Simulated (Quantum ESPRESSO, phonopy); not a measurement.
## PN (hypothetical): pressure against volume, fitted and tested on a withheld row

System: PN (hypothetical), 1 P and 1 N in the cell, space group Fm-3m. From the study “Grüneisen parameters and expansion of PN (hypothetical, Fm-3m)”.

Method: DFT PBE, scalar-relativistic, plane waves, GBRV ultrasoft pseudopotentials (Quantum ESPRESSO 7.5). Settings shared by all rows: cutoff 45 Ry. Imaginary modes appear at V/V0 = 0.97, 0.985, 1, 1.015, 1.03 and 1.05, so too few stable volumes remain for a free-energy fit. The gap is near zero in part of this series and the runs use smearing, so partly filled states at the band edge can make or hide a soft mode on these k-meshes; denser meshes were not tried. The supercell is small, so only a few wavevectors are exact. In a metal soft modes also hang on the k-mesh and the smearing, which were not converged here.

The table, with one value held back:

| volume (Å³/atom) | pressure (GPa) |
| --- | --- |
| 9.9881 | 5.90 |
| 10.143 | 2.84 |
| 10.297 | 0.00 |
| 10.451 | -2.63 |
| 10.606 | ? |
| 10.812 | -8.04 |

**Question.** Fit the rows given and predict the pressure at volume = 10.606 Å³/atom.

**Law.** The bulk modulus is B = −dP/d ln V, and it changes with volume, so the pressure is fitted as a parabola in u = ln(V/10.451). In symbols, P = c0 + c1 u + c2 u², with pressure in GPa.

**Fit.** Least squares on 5 rows gives c0 = -2.6288, c1 = -171.759 and c2 = 365.151.

```csv
volume (Å³/atom),u,computed,fit,computed − fit
9.9881,-0.045303,5.90,5.902,-0.002
10.143,-0.029914,2.84,2.836,0.004
10.297,-0.014845,0.00,0.001,-0.001
10.451,0,-2.63,-2.629,-0.001
10.812,0.033959,-8.04,-8.040,0.000
```

At V = 10.451, where u = 0, the slope gives B = −dP/d ln V = 172 GPa. The fit crosses zero pressure at u = -0.0148, V = 10.3 Å³/atom.

**Prediction.** At volume = 10.606 Å³/atom, u = 0.014722, so the law predicts -5.078 GPa. The computed value is -5.07 GPa, 0.008 above the prediction (0.2 % of it). The row lies between fitted rows, so this is an interpolation. The miss is 3.8 times the rms residual of the fit, 0.002.

Measured cost of this study's runs, whether or not they are used above (Quantum ESPRESSO's pw.x, PBE, PN, cutoff 45 Ry), on shared hosts:

| run | atoms | k-mesh | supercell | hardware | runs | wall time |
| --- | --- | --- | --- | --- | --- | --- |
| SCF | 2 | 9×9×9 | – | 8 MPI ranks of Intel Xeon at 2.70GHz | 1 | 7.3 s |
| cell relaxation | 2 | 15×15×15 | – | 8 MPI ranks of Intel Xeon at 2.70GHz | 1 | 2.4 min |
| SCF | 2 | 16×16×16 | – | 8 MPI ranks of Intel Xeon at 2.70GHz | 6 | 6.6 to 13 s each |
| SCF | 16 in the unit cell | 6×6×6 | 2×2×2 | 4 MPI ranks of Intel Xeon at 2.70GHz | 6 | 4.4 to 5.3 min each |
| SCF | 16 in the unit cell | 7×7×7 | 2×2×2 | 4 MPI ranks of Intel Xeon at 2.70GHz | 1 | 6.4 min |

[Logs are printed without paths, hosts, clocks, repeated set-up lines and the standing remarks that a program may print on its own settings, such as how far it seeks lower states.]

[Hosts, paths, dates, database ids (printed as entryN), source tags and the programs' standing remarks are cut or masked in the printed files.]

[A step with changed settings may run another functional than the one named; its input shows which.]
